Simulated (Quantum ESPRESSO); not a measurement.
Records of electronic-structure calculations.

### Cu(110): thickness series by an ASE script

The cell holds 8 atoms: 8 Cu. Cell: a = 3.610 Å, b = 2.553 Å, c = 23.934 Å, α = 90.0°, β = 90.0°, γ = 90.0°. It derives from Cu. Vacuum lies along c.

```
CELL_PARAMETERS angstrom
3.61000 0.00000 0.00000
0.00000 2.55266 0.00000
0.00000 0.00000 23.93429
ATOMIC_POSITIONS crystal
Cu 0.50000 0.50000 0.31336
Cu 0.00000 0.00000 0.36668
Cu 0.50000 0.50000 0.42001
Cu 0.00000 0.00000 0.47334
Cu 0.50000 0.50000 0.52666
Cu 0.00000 0.00000 0.57999
Cu 0.50000 0.50000 0.63332
Cu 0.00000 0.00000 0.68664
```

```yaml
method: plane-wave DFT, PBE, GBRV ultrasoft pseudopotentials (and 1 further level or step)
program: Quantum ESPRESSO 7.5
settings_of_one_run: cutoff 40 Ry, smearing, Marzari-Vanderbilt smearing, smearing width 0.02 Ry, SCF threshold 1.00e-7, metal on, maxstep 100, builder fcc110, a 3.61, (3, 4, 5, 6, 7, 8) layers, vacuum 7.5, k 8, k2 12, gbrv-pbe-1.5 potentials, 8×12×1 k-mesh, assume isolated esm, esm bc bc1
cost: 3 runs, 40 min in all on 4 MPI ranks of AMD EPYC 7R13 (Zen 3), shared host (the runs of this entry)
notes: The slabs are cut from the bulk at the tabulated lattice constant and not relaxed; the surface energy comes from a straight line through the energies of all but the thinnest slab.
work_function_of_the_thickest_slab_pbe_gbrv_ultrasoft: 4.43 eV
unrelaxed_surface_energy_pbe_gbrv_ultrasoft: 1.62 J/m²
work_function_of_the_thickest_slab_pbe_sssp_efficiency: 4.44 eV
unrelaxed_surface_energy_pbe_sssp_efficiency: 1.63 J/m²
```

The thickest slab gives a work function of 4.43 eV and the series an unrelaxed surface energy of 1.62 J/m² (PBE, GBRV ultrasoft). The work function swings by 0.14 eV over 3 to 8 layers and by 0.09 eV over the last step; confined states crossing the Fermi level and the finite mesh both contribute.

[Logs are printed without paths, hosts, clocks, repeated set-up lines and the standing remarks that a program may print on its own settings, such as how far it seeks lower states.]

[Hosts, paths, dates, database ids (printed as entryN), source tags and the programs' standing remarks are cut or masked in the printed files.]

[Maps of the electrostatic potential energy from the unnamed code leave out the sawtooth potential of an applied field or a dipole correction, so their vacuum need not be flat; planar profiles and work functions include it.]
